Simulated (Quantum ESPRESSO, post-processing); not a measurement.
# 2H-MoSe2, 1 layer, stepped through biaxial strain, part 7 of 7

What law, if any, do the results for 2H-MoSe2, 1 layer follow against biaxial strain?

Quantum ESPRESSO 7.5; plane-wave DFT, PBE, GBRV ultrasoft pseudopotentials.

So far. Step 9 (Relaxing the ions, -3 %): The relaxation lowers the energy by 7 meV an atom. Step 12 (Relaxation with pw.x, 3 %): The relaxation lowers the energy by 6 meV an atom.

## (15) Relaxation with pw.x, 4 %

Level of this step: plane-wave DFT, PBE, GBRV ultrasoft pseudopotentials (Quantum ESPRESSO 7.5).

Contents of m8.relax.in:

```
&control
  prefix = 'm8.relax'
  outdir = './out'
  pseudo_dir = './pseudo'
  nstep = 40
  forc_conv_thr = 0.0003
  calculation = 'relax'
  tstress = .true.
/
&system
  ibrav = 0
  nat = 3
  ntyp = 2
  ecutwfc = 50
  ecutrho = 250
  occupations = 'smearing'
  smearing = 'fd'
  degauss = 0.002
/
&electrons
  conv_thr = 1e-09
  mixing_beta = 0.4
  electron_maxstep = 120
  mixing_mode = 'plain'
/
&ions
/
ATOMIC_SPECIES
  Se  78.9710  se_pbe_v1.uspp.F.UPF
  Mo  95.9500  mo_pbe_v1.uspp.F.UPF
CELL_PARAMETERS angstrom
  3.45106849256000 0.00000000000000 0.00000000000000
  -1.72553424576000 2.98871298440000 0.00000000000000
  0.00000000000000 0.00000000000000 18.53106367400000
ATOMIC_POSITIONS crystal
  Se  0.333333333300 0.666666666700 0.409929384600
  Mo  0.000000000000 0.000000000000 0.500000000000
  Se  0.333333333300 0.666666666700 0.590070615400
K_POINTS automatic
  12 12 1 0 0 0
```

Started as:

```bash
OMP_NUM_THREADS=1 mpirun -n 4 pw.x -nk 4 -in m8.relax.in > m8.relax.out
```

Log:

```text
[banner, memory and clock lines left out]
Program PWSCF v.7.5 starts
[...]
Message from routine setup:
[...]
number of electrons       =        26.00
     number of Kohn-Sham states=           17
     kinetic-energy cutoff     =      50.0000  Ry
     charge density cutoff     =     250.0000  Ry
[...]
number of k points=    19  Fermi-Dirac smearing, width (Ry)=  0.0020
[...]
Dense  grid:    86289 G-vectors     FFT dimensions: (  36,  36, 180)
[...]
negative rho (up, down):  2.391E-03 0.000E+00
     Starting wfcs are   21 randomized atomic wfcs
[...]
negative rho (up, down):  2.467E-03 0.000E+00
[...]
estimated scf accuracy    <       0.12416110 Ry
[...]
negative rho (up, down):  2.424E-03 0.000E+00
[...]
estimated scf accuracy    <       0.25216265 Ry
[...]
negative rho (up, down):  2.446E-03 0.000E+00
[...]
estimated scf accuracy    <       0.00840195 Ry
[...]
negative rho (up, down):  2.455E-03 0.000E+00
[...]
estimated scf accuracy    <       0.00086538 Ry
[...]
negative rho (up, down):  2.454E-03 0.000E+00
[...]
estimated scf accuracy    <       0.00014144 Ry
[...]
negative rho (up, down):  2.455E-03 0.000E+00
[...]
estimated scf accuracy    <       0.00003301 Ry
[...]
negative rho (up, down):  2.457E-03 0.000E+00
[...]
estimated scf accuracy    <       0.00000129 Ry
[...]
negative rho (up, down):  2.458E-03 0.000E+00
[...]
estimated scf accuracy    <       0.00000004 Ry
[...]
negative rho (up, down):  2.459E-03 0.000E+00
[...]
estimated scf accuracy    <       0.00000002 Ry
[...]
negative rho (up, down):  2.459E-03 0.000E+00
[...]
estimated scf accuracy    <          1.4E-09 Ry
[...]
negative rho (up, down):  2.460E-03 0.000E+00
[...]
the Fermi energy is     0.1450 ev
!    total energy              =    -226.68473873 Ry
     estimated scf accuracy    <          4.3E-11 Ry
     smearing contrib. (-TS)   =      -0.00000000 Ry
     internal energy E=F+TS    =    -226.68473873 Ry
[...]
one-electron contribution =    -833.45260618 Ry
     hartree contribution      =     417.75872256 Ry
     xc contribution           =     -78.62042925 Ry
     ewald contribution        =     267.62957414 Ry
     convergence has been achieved in  11 iterations
     negative rho (up, down):  2.460E-03 0.000E+00
[...]
Total force =     0.035199     Total SCF correction =     0.000013
[...]
negative rho (up, down):  2.460E-03 0.000E+00
[...]
negative rho (up, down):  2.473E-03 0.000E+00
[...]
negative rho (up, down):  2.472E-03 0.000E+00
[...]
estimated scf accuracy    <       0.00006100 Ry
[...]
negative rho (up, down):  2.471E-03 0.000E+00
[...]
estimated scf accuracy    <       0.00014832 Ry
[...]
negative rho (up, down):  2.469E-03 0.000E+00
[...]
estimated scf accuracy    <       0.00000489 Ry
[...]
negative rho (up, down):  2.469E-03 0.000E+00
[...]
estimated scf accuracy    <       0.00000055 Ry
[...]
negative rho (up, down):  2.469E-03 0.000E+00
[...]
estimated scf accuracy    <       0.00000003 Ry
[...]
negative rho (up, down):  2.469E-03 0.000E+00
[...]
estimated scf accuracy    <          2.6E-09 Ry
[...]
negative rho (up, down):  2.469E-03 0.000E+00
[...]
the Fermi energy is     0.1029 ev
!    total energy              =    -226.68579819 Ry
     estimated scf accuracy    <          8.1E-11 Ry
     smearing contrib. (-TS)   =      -0.00000000 Ry
     internal energy E=F+TS    =    -226.68579819 Ry
[...]
one-electron contribution =    -836.30548360 Ry
     hartree contribution      =     419.17686077 Ry
     xc contribution           =     -78.63847935 Ry
     ewald contribution        =     269.08130399 Ry
     convergence has been achieved in   7 iterations
     negative rho (up, down):  2.469E-03 0.000E+00
[...]
Total force =     0.024932     Total SCF correction =     0.000006
[...]
negative rho (up, down):  2.469E-03 0.000E+00
[...]
negative rho (up, down):  2.484E-03 0.000E+00
[...]
negative rho (up, down):  2.483E-03 0.000E+00
[...]
estimated scf accuracy    <       0.00007195 Ry
[...]
negative rho (up, down):  2.481E-03 0.000E+00
[...]
estimated scf accuracy    <       0.00015967 Ry
[...]
negative rho (up, down):  2.479E-03 0.000E+00
[...]
estimated scf accuracy    <       0.00000594 Ry
[...]
negative rho (up, down):  2.478E-03 0.000E+00
[...]
estimated scf accuracy    <       0.00000067 Ry
[...]
negative rho (up, down):  2.478E-03 0.000E+00
[...]
estimated scf accuracy    <       0.00000004 Ry
[...]
negative rho (up, down):  2.478E-03 0.000E+00
[...]
estimated scf accuracy    <          3.7E-09 Ry
[...]
negative rho (up, down):  2.479E-03 0.000E+00
[...]
the Fermi energy is     0.0943 ev
!    total energy              =    -226.68653795 Ry
     estimated scf accuracy    <          1.0E-10 Ry
     smearing contrib. (-TS)   =      -0.00000000 Ry
     internal energy E=F+TS    =    -226.68653795 Ry
[...]
one-electron contribution =    -839.44354288 Ry
     hartree contribution      =     420.73623276 Ry
     xc contribution           =     -78.65863047 Ry
     ewald contribution        =     270.67940265 Ry
     convergence has been achieved in   7 iterations
     negative rho (up, down):  2.479E-03 0.000E+00
[...]
Total force =     0.013196     Total SCF correction =     0.000002
[...]
negative rho (up, down):  2.479E-03 0.000E+00
[...]
negative rho (up, down):  2.497E-03 0.000E+00
[...]
negative rho (up, down):  2.493E-03 0.000E+00
[...]
estimated scf accuracy    <       0.00008802 Ry
[...]
negative rho (up, down):  2.491E-03 0.000E+00
[...]
estimated scf accuracy    <       0.00017055 Ry
[...]
negative rho (up, down):  2.489E-03 0.000E+00
[...]
estimated scf accuracy    <       0.00000865 Ry
[...]
negative rho (up, down):  2.487E-03 0.000E+00
[...]
estimated scf accuracy    <       0.00000091 Ry
[...]
negative rho (up, down):  2.487E-03 0.000E+00
[...]
estimated scf accuracy    <       0.00000006 Ry
[...]
negative rho (up, down):  2.487E-03 0.000E+00
[...]
estimated scf accuracy    <          8.7E-09 Ry
[...]
negative rho (up, down):  2.488E-03 0.000E+00
[...]
estimated scf accuracy    <          2.4E-10 Ry
[...]
negative rho (up, down):  2.488E-03 0.000E+00
[...]
the Fermi energy is     0.0800 ev
!    total energy              =    -226.68681507 Ry
     estimated scf accuracy    <          4.9E-11 Ry
     smearing contrib. (-TS)   =      -0.00000000 Ry
     internal energy E=F+TS    =    -226.68681507 Ry
[...]
one-electron contribution =    -842.97203644 Ry
     hartree contribution      =     422.48908034 Ry
     xc contribution           =     -78.68167416 Ry
     ewald contribution        =     272.47781519 Ry
     convergence has been achieved in   8 iterations
     negative rho (up, down):  2.488E-03 0.000E+00
[...]
Total force =     0.000574     Total SCF correction =     0.000018
[...]
negative rho (up, down):  2.488E-03 0.000E+00
[...]
negative rho (up, down):  2.487E-03 0.000E+00
[...]
negative rho (up, down):  2.487E-03 0.000E+00
[...]
estimated scf accuracy    <       0.00000015 Ry
[...]
negative rho (up, down):  2.487E-03 0.000E+00
[...]
estimated scf accuracy    <       0.00000028 Ry
[...]
negative rho (up, down):  2.487E-03 0.000E+00
[...]
estimated scf accuracy    <       0.00000001 Ry
[...]
negative rho (up, down):  2.487E-03 0.000E+00
[...]
estimated scf accuracy    <          1.6E-09 Ry
[...]
negative rho (up, down):  2.487E-03 0.000E+00
[...]
estimated scf accuracy    <          1.0E-10 Ry
[...]
negative rho (up, down):  2.487E-03 0.000E+00
[...]
the Fermi energy is     0.0829 ev
!    total energy              =    -226.68681558 Ry
     estimated scf accuracy    <          1.1E-11 Ry
     smearing contrib. (-TS)   =      -0.00000000 Ry
     internal energy E=F+TS    =    -226.68681558 Ry
[...]
one-electron contribution =    -842.82504859 Ry
     hartree contribution      =     422.41608056 Ry
     xc contribution           =     -78.68070340 Ry
     ewald contribution        =     272.40285585 Ry
     convergence has been achieved in   6 iterations
     negative rho (up, down):  2.487E-03 0.000E+00
[...]
Total force =     0.000014     Total SCF correction =     0.000008
[...]
negative rho (up, down):  2.487E-03 0.000E+00
[...]
```

The job ended after 76 s (4 MPI ranks of Arm Neoverse V1, shared host; peak memory 0.63 GiB; 5 min of CPU time).

Step by step:

```tsv
step	energy less that of the first step (eV)	largest force (eV/Å)
1	0.0000	0.6399
2	-0.0144	0.4533
3	-0.0245	0.2399
4	-0.0282	0.0104
5	-0.0283	0.0003
```

The atoms that moved most (Å):

```tsv
atom	dx	dy	dz	length
Se1	0.000	0.000	0.043	0.043
Se3	0.000	0.000	-0.043	0.043
```

The relaxed structure:

```xyz
3
Lattice="3.4511 0.0000 0.0000 -1.7255 2.9887 0.0000 0.0000 0.0000 18.5311" Properties=species:S:1:pos:R:3
Se    0.0000    1.9925    7.6397
Mo    0.0000    0.0000    9.2655
Se    0.0000    1.9925   10.8914
```

The relaxation lowers the energy by 9 meV an atom.

This step gave:

| Quantity | Value |
| --- | --- |
| free energy | -3084.2312 eV |
| Fermi energy | 0.0829 eV |

## (16) SCF with pw.x, 4 %

Contents of m8.scf.in:

```
&control
  prefix = 'm8.scf'
  outdir = './out'
  pseudo_dir = './pseudo'
  calculation = 'scf'
  tprnfor = .true.
/
&system
  ibrav = 0
  nat = 3
  ntyp = 2
  ecutwfc = 40
  ecutrho = 200
  occupations = 'smearing'
  smearing = 'fd'
  degauss = 0.002
  nbnd = 17
/
&electrons
  conv_thr = 1e-09
  mixing_beta = 0.4
  electron_maxstep = 120
  mixing_mode = 'plain'
/
ATOMIC_SPECIES
  Se  78.9710  se_pbe_v1.uspp.F.UPF
  Mo  95.9500  mo_pbe_v1.uspp.F.UPF
CELL_PARAMETERS angstrom
  3.45106849256000 0.00000000000000 0.00000000000000
  -1.72553424576000 2.98871298440000 0.00000000000000
  0.00000000000000 0.00000000000000 18.53106367400000
ATOMIC_POSITIONS crystal
  Se  0.333333333300 0.666666666700 0.412264464200
  Mo  0.000000000000 0.000000000000 0.500000000000
  Se  0.333333333300 0.666666666700 0.587735535800
K_POINTS automatic
  12 12 1 0 0 0
```

Started as:

```bash
OMP_NUM_THREADS=1 mpirun -n 4 pw.x -nk 4 -in m8.scf.in > m8.scf.out
```

Log:

```text
[banner, memory and clock lines left out]
Program PWSCF v.7.5 starts
[...]
Message from routine setup:
[...]
number of electrons       =        26.00
     number of Kohn-Sham states=           17
     kinetic-energy cutoff     =      40.0000  Ry
     charge density cutoff     =     200.0000  Ry
[...]
number of k points=    19  Fermi-Dirac smearing, width (Ry)=  0.0020
[...]
Dense  grid:    61711 G-vectors     FFT dimensions: (  30,  30, 160)
[...]
negative rho (up, down):  2.528E-03 0.000E+00
     Starting wfcs are   21 randomized atomic wfcs
[...]
negative rho (up, down):  2.595E-03 0.000E+00
[...]
estimated scf accuracy    <       0.12128303 Ry
[...]
negative rho (up, down):  2.562E-03 0.000E+00
[...]
estimated scf accuracy    <       0.21134239 Ry
[...]
negative rho (up, down):  2.575E-03 0.000E+00
[...]
estimated scf accuracy    <       0.00825954 Ry
[...]
negative rho (up, down):  2.579E-03 0.000E+00
[...]
estimated scf accuracy    <       0.00085191 Ry
[...]
negative rho (up, down):  2.575E-03 0.000E+00
[...]
estimated scf accuracy    <       0.00012580 Ry
[...]
negative rho (up, down):  2.574E-03 0.000E+00
[...]
estimated scf accuracy    <       0.00002773 Ry
[...]
negative rho (up, down):  2.575E-03 0.000E+00
[...]
estimated scf accuracy    <       0.00000158 Ry
[...]
negative rho (up, down):  2.575E-03 0.000E+00
[...]
estimated scf accuracy    <       0.00000011 Ry
[...]
negative rho (up, down):  2.576E-03 0.000E+00
[...]
estimated scf accuracy    <       0.00000002 Ry
[...]
negative rho (up, down):  2.577E-03 0.000E+00
[...]
the Fermi energy is     0.0839 ev
!    total energy              =    -226.68575478 Ry
     estimated scf accuracy    <          4.2E-10 Ry
     smearing contrib. (-TS)   =      -0.00000000 Ry
     internal energy E=F+TS    =    -226.68575478 Ry
[...]
one-electron contribution =    -842.82423589 Ry
     hartree contribution      =     422.41706912 Ry
     xc contribution           =     -78.68144395 Ry
     ewald contribution        =     272.40285593 Ry
     convergence has been achieved in  10 iterations
     negative rho (up, down):  2.577E-03 0.000E+00
[...]
Total force =     0.000086     Total SCF correction =     0.000041
[...]
```

Wall time 14 s (4 MPI ranks); peak memory 0.47 GiB; 57 s of CPU time.

Read from the output:

```
free energy                          : -3084.2168 eV
Fermi energy                         : 0.0839 eV
valence top, on the run's zero       : -0.3786 eV
conduction bottom, on the run's zero : 0.5518 eV
gap by band count                    : 0.9305 eV
```

## (17) Ground state, 4 %

Level of this step: plane-wave DFT, PBE, PseudoDojo fully relativistic norm-conserving pseudopotentials (Quantum ESPRESSO 7.5).

m8.soc.in, as its differences from the input of step 16:

```diff
@@ -1,3 +1,3 @@
 &control
-  prefix = 'm8.scf'
+  prefix = 'm8.soc'
   outdir = './out'
@@ -11,4 +11,4 @@
   ntyp = 2
-  ecutwfc = 40
-  ecutrho = 200
+  ecutwfc = 78
+  ecutrho = 312
   occupations = 'smearing'
@@ -16,6 +16,8 @@
   degauss = 0.002
-  nbnd = 17
+  noncolin = .true.
+  lspinorb = .true.
+  nbnd = 52
 /
 &electrons
-  conv_thr = 1e-09
+  conv_thr = 1e-07
   mixing_beta = 0.4
@@ -25,4 +27,4 @@
 ATOMIC_SPECIES
-  Se  78.9710  se_pbe_v1.uspp.F.UPF
-  Mo  95.9500  mo_pbe_v1.uspp.F.UPF
+  Se  78.9710  Se.dojo-fr-pbe-0.4-standard.upf
+  Mo  95.9500  Mo.dojo-fr-pbe-0.4-standard.upf
 CELL_PARAMETERS angstrom
@@ -36,2 +38,2 @@
 K_POINTS automatic
-  12 12 1 0 0 0
+  6 6 1 0 0 0
```

Started as:

```bash
OMP_NUM_THREADS=1 mpirun -n 4 pw.x -nk 2 -in m8.soc.in > m8.soc.out
```

Log:

```text
[banner, memory and clock lines left out]
Program PWSCF v.7.5 starts
[...]
Message from routine setup:
[...]
number of electrons       =        46.00
     number of Kohn-Sham states=           52
     kinetic-energy cutoff     =      78.0000  Ry
     charge density cutoff     =     312.0000  Ry
[...]
number of k points=     7  Fermi-Dirac smearing, width (Ry)=  0.0020
[...]
Dense  grid:   120101 G-vectors     FFT dimensions: (  40,  40, 200)
[...]
negative rho (up, down):  2.798E-05 0.000E+00
     Starting wfcs are   56 randomized atomic wfcs
[...]
negative rho (up, down):  7.032E-06 0.000E+00
[...]
estimated scf accuracy    <       0.41091887 Ry
[...]
negative rho (up, down):  5.383E-06 0.000E+00
[...]
estimated scf accuracy    <       1.11454844 Ry
[...]
negative rho (up, down):  1.468E-06 0.000E+00
[...]
estimated scf accuracy    <       0.01560289 Ry
[...]
negative rho (up, down):  2.929E-07 0.000E+00
[...]
estimated scf accuracy    <       0.00554927 Ry
[...]
estimated scf accuracy    <       0.00056254 Ry
[...]
estimated scf accuracy    <       0.00004224 Ry
[...]
estimated scf accuracy    <       0.00002372 Ry
[...]
estimated scf accuracy    <       0.00000020 Ry
[...]
estimated scf accuracy    <       0.00000130 Ry
[...]
the Fermi energy is     0.8181 ev
!    total energy              =    -625.54387339 Ry
     estimated scf accuracy    <          9.7E-09 Ry
     smearing contrib. (-TS)   =      -0.00000000 Ry
     internal energy E=F+TS    =    -625.54387339 Ry
[...]
one-electron contribution =   -2538.98730742 Ry
     hartree contribution      =    1264.38174249 Ry
     xc contribution           =    -117.36086261 Ry
     ewald contribution        =     766.42255415 Ry
     convergence has been achieved in  10 iterations
[...]
Total force =     0.002126     Total SCF correction =     0.000017
[...]
```

It took 73 s on 4 MPI ranks; peak memory 0.98 GiB; 4.9 min of CPU time.

Numbers from this step:

```
free energy                          : -8510.9580 eV
Fermi energy                         : 0.8181 eV
valence top, on the run's zero       : 0.3675 eV
conduction bottom, on the run's zero : 1.281 eV
gap by band count                    : 0.9130 eV
```

## (18) The series side by side

The series in one table, energies over the lowest:

```tsv
biaxial strain	energy (eV)	gap along the path (eV)	upper vacuum level over the valence top of the mesh (eV)	lower vacuum level over that top (eV)	gap with spin-orbit coupling (eV)
-4 %	0.1398	1.398	5.145	5.145	1.311
-3 %	0.0770	1.458	5.185	5.185	1.369
-2 %	0.0336	1.517	5.229	5.229	1.424
-1 %	0.0083	1.554	5.275	5.275	1.447
0 %	0.0000	1.453	5.323	5.323	1.346
1 %	0.0076	1.358	5.375	5.375	1.249
2 %	0.0304	1.269	5.428	5.428	1.161
3 %	0.0674	1.107	5.401	5.401	1.08
4 %	0.1178	0.9304	5.355	5.355	0.9128
```

## (19) By hand

A parabola through the energies within ±2 % has E = 80.05 eV × ε² -0.070 eV × ε; for the curvature, over A = 9.536 Å² this is 80.05 × 1/9.536 × 16.02 = 134 N/m.

## (20) What came out

```json
{"C11 + C12": "134 N/m", "gap along the path, at -4 % and at 4 %": "1.40, 0.93 eV", "upper vacuum level over the valence top of the mesh, at -4 % and at 4 %": "5.14, 5.35 eV", "lower vacuum level over that top, at -4 % and at 4 %": "5.14, 5.35 eV", "gap with spin-orbit coupling, at -4 % and at 4 %": "1.31, 0.91 eV"}
```

**Reading.** The series holds 9 members; C11 + C12: 134 N/m (PBE, GBRV ultrasoft). The energy is lowest near zero strain. From -4 % to 4 % the gap along the path goes from 1.40 to 0.93 eV by way of 1.55 at -1 %. From -4 % to 4 % the upper vacuum level over the valence top of the mesh goes from 5.14 to 5.35 eV by way of 5.43 at 2 %. From -4 % to 4 % the lower vacuum level over that top goes from 5.14 to 5.35 eV by way of 5.43 at 2 %. From -4 % to 4 % the gap with spin-orbit coupling goes from 1.31 to 0.91 eV by way of 1.45 at -1 %. Semilocal gaps are too small; the 1×1 cell can't ripple over many cells under compression as a free sheet would.

[Logs are printed without paths, hosts, clocks, repeated set-up lines and the standing remarks that a program may print on its own settings, such as how far it seeks lower states.]

[Hosts, paths, dates, database ids (printed as entryN), source tags and the programs' standing remarks are cut or masked in the printed files.]

[Maps of the electrostatic potential energy from the unnamed code leave out the sawtooth potential of an applied field or a dipole correction, so their vacuum need not be flat; planar profiles and work functions include it.]
